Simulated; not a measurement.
# Ga(1−x)Al(x)P (zinc blende start): ordered cells across the composition range, part 2 of 2

Aim: how do volume, mixing energy and zone-centre response change with x in Ga(1−x)Al(x)P (zinc blende start)?

DFT LDA, scalar-relativistic, plane waves, PAW; PAW set soft_1.

So far, highest mode at the zone centre of this cell (no LO-TO term) (cm⁻¹): step 4 (zone-centre modes of the member: x = 0) 367; step 7 (zone-centre modes of the member: x = 1) 440. The relaxed cell has a = 3.829, c = 5.412 Å (conventional setting).

### Step 9. Relaxation of a member: x = 0.5

The relaxation for x = 0.5 is finished with tight tolerances.

File input.yaml:

```yaml
crystal:
  lattice:
    - [5.4143878216, 0.0, 0.0]
    - [0.0, 5.4143878216, 0.0]
    - [0.0, 0.0, 5.4122881637]
  atoms:
    - { symbol: Al, position: [0.0, 0.0, 0.0] }
    - { symbol: Al, position: [0.5, 0.5, 0.0] }
    - { symbol: P, position: [0.25, 0.25, 0.2507731706] }
    - { symbol: P, position: [0.75, 0.75, 0.2507731706] }
    - { symbol: P, position: [0.75, 0.25, 0.7492268294] }
    - { symbol: P, position: [0.25, 0.75, 0.7492268294] }
    - { symbol: Ga, position: [0.5, 0.0, 0.5] }
    - { symbol: Ga, position: [0.0, 0.5, 0.5] }
kpoints:
  mp_grid: { grid: [6, 6, 6] }
hamiltonian:
  xc: lda
  pseudopotentials: { kind: paw, paw: { folder: soft_1 }, xc_functional: pbe }
scf:
  occupations: { method: fixed }
output:
  forces: true
  stress: true
  eigenvalues: true
relax:
  adjacent_minimum: "off"
  f_tol: 0.001
  max_steps: 60
  cell: { stress_tol: 0.01 }
```

On the command line:

```
> dft run input.yaml --threads 4 --pin off --max-ram 16384MiB --backend cpu --events-out ev --progress --plain --runs-dir out
```

Elapsed: 21 s, on 4 threads of Arm Neoverse V1, shared host; peak memory 0.52 GiB; 82 s of CPU time.

Little changed from the start: no atom moved by 0.005 Å and no cell edge by 0.1 %.

The largest force component left is 0.23 meV/Å.

### Step 10. Modes of this member: x = 0.5

The zone-centre modes follow for x = 0.5, with the response to a field. This cell is a multiple of the primitive cell of the parent lattice, whose zone-edge modes fold onto its centre.

input.yaml, the sections that differ from step 9:

```yaml
crystal:
  lattice:
    - [5.4150536933, 0.0, 0.0]
    - [0.0, 5.4150536933, 0.0]
    - [0.0, 0.0, 5.4117551782]
  atoms:
    - { symbol: Al, position: [0.0, 0.0, 0.0] }
    - { symbol: Al, position: [0.5, 0.5, 0.0] }
    - { symbol: P, position: [0.25, 0.25, 0.2507796933] }
    - { symbol: P, position: [0.75, 0.75, 0.2507796933] }
    - { symbol: P, position: [0.75, 0.25, 0.7492203067] }
    - { symbol: P, position: [0.25, 0.75, 0.7492203067] }
    - { symbol: Ga, position: [0.5, 0.0, 0.5] }
    - { symbol: Ga, position: [0.0, 0.5, 0.5] }
output:
  eigenvalues: true
phonons:
  method: dfpt
  dielectric: true
  rigid_motions: translations
# kpoints, hamiltonian, scf: as in step 9
# relax: removed
```

The job ended after 3.5 min (4 threads; peak memory 2.7 GiB).

Without the LO-TO term. Patterns of degenerate modes are one choice out of their space. The modes at Γ (shares of kinetic energy by element, %):

```tsv
mode	frequency (cm⁻¹)	Al %	P %	Ga %
1	0.0	17	39	44
2	0.0	17	39	44
3	0.0	17	39	44
4	96.7	0	21	79
5	114.4	16	28	56
6	114.4	16	28	56
7	119.4	32	37	31
8	119.4	32	37	31
9	143.6	53	47	0
10	299.7	19	25	56
11	303.5	21	35	44
12	303.5	21	35	44
13	350.6	0	79	21
14	352.3	0	75	25
15	352.3	0	75	25
16	352.6	0	100	0
17	360.3	0	100	0
18	365.1	0	100	0
19	422.4	63	37	0
20	422.4	63	37	0
21	424.4	47	53	0
22	436.1	64	36	0
23	440.5	51	49	0
24	440.5	51	49	0
```

Displacements in mode 4 (96.7 cm⁻¹), the largest set to 1:
```
Al1  0.00  0.00  0.00
Al2  0.00  0.00  0.00
P3  -0.39  0.39  0.00
P4   0.39 -0.39  0.00
P5  -0.39 -0.39  0.00
P6   0.39  0.39  0.00
Ga7  0.00  0.00 -1.00
Ga8  0.00  0.00  1.00
```

Displacements in mode 5 (114.4 cm⁻¹), the largest set to 1:
```
Al1 -0.02  0.87  0.00
Al2  0.02 -0.87  0.00
P3   0.00  0.00  0.73
P4   0.00  0.00 -0.73
P5   0.00  0.00 -0.77
P6   0.00  0.00  0.77
Ga7 -0.02 -1.00  0.00
Ga8  0.02  1.00  0.00
```

Levels of the cell without the LO-TO term. Lines of the infrared spectrum (strongest = 100):

```tsv
position (cm⁻¹)	relative intensity
97	0.0
114	0.0
119	0.2
144	0.0
300	10
304	0.0
351	0.0
352	48
353	0.0
360	0.0
365	0.0
422	0.0
424	0.0
436	69
440	100
```

Without the field, and with the three translations set apart, the lowest mode of the cell is real, 96.7 cm⁻¹, and the highest lies at 440.5 cm⁻¹.

The log warns of the k mesh: “the force constants stand on the 6×6×6 k-mesh, whose period is 11.96 times the interband length at k = (0.0000, 0.0000, 0.0000), direct gap 1.425 eV, under 14: take them and everything formed from them as unconverged”. So the frequencies of this run count as unconverged too.

### Step 11. The series together

The members are set side by side, also those not shown above.

One ordering for each x; the mixing energy is counted from the straight line between the two end members. Cells along the composition range:

```tsv
x	space group	mixing energy (meV/atom)	volume (Å³/atom)	first cell vector (Å)	third cell vector (Å)	gap on mesh (eV)
0	F-43m	0	19.59	5.391	5.391	1.387
0.25	P-43m	3.34	19.71	5.403	5.403	1.435
0.5	P-4m2	4.42	19.84	5.415	5.412	1.425
1	F-43m	0	20.05	5.434	5.434	1.419
```

Levels at the zone centre of the cell, translations apart; modes folded in from the zone edge are among them, so a column need not follow one mode; no LO-TO term but where the field is named. Zone-centre values along the composition range:

```tsv
x	lowest level (cm⁻¹)	highest level (cm⁻¹)	IR-weighted mean mode (cm⁻¹)	ε∞	ε0	ε0 across the axis, mean	largest Born charge in size, a third of the trace (e)	top mode with the field, highest of q along x, y and z (cm⁻¹)
0	101.5	367.1	365	10.64	12.49	12.49	2.049	395.3
0.25	99.05	437.4	393.3	10.05	11.99	11.99	2.109	455.8
0.5	96.65	440.5	414.1	9.48	11.57	11.49	2.155	472.5
1	137.8	440.2	440.2	8.334	10.49	10.49	2.218	493.9
```

### Step 12. Results

| Quantity | Value |
| --- | --- |
| members | 4 |
| highest level (no LO-TO term), x = 0 | 367.1 cm⁻¹ |
| highest level (no LO-TO term), x = 1 | 440.2 cm⁻¹ |

**Reading.** The volume departs from the straight line between the end members by at most +0.07 %, at x = 0.5. The mixing energy is largest in size at x = 0.5, +4.4 meV/atom, so these ordered cells lie above the separated end members at zero temperature. The steps in x are uneven, as some compositions were not run. The gap on the mesh runs between 1.39 and 1.44 eV, at a semilocal level and read in the zone of the supercell. A cell of 8 atoms repeats one ordering, while a real alloy is disordered, so its lines broaden and gaps and mixing energies differ. With the field response the log warns that the k mesh is coarse for the force constants too, so the frequencies are to be taken as unconverged. These are harmonic frequencies at zero temperature: anharmonic shifts, linewidths and thermal expansion are left out. The PAW files were made for PBE; the program adapts parts of them to the functional of the run, but their partial waves stay those of PBE, an approximation that was not tested in this session.

[Logs are printed without paths, hosts, clocks, repeated set-up lines and the standing remarks that a program may print on its own settings, such as how far it seeks lower states.]

[Hosts, paths, dates, database ids (printed as entryN), source tags and the programs' standing remarks are cut or masked in the printed files.]
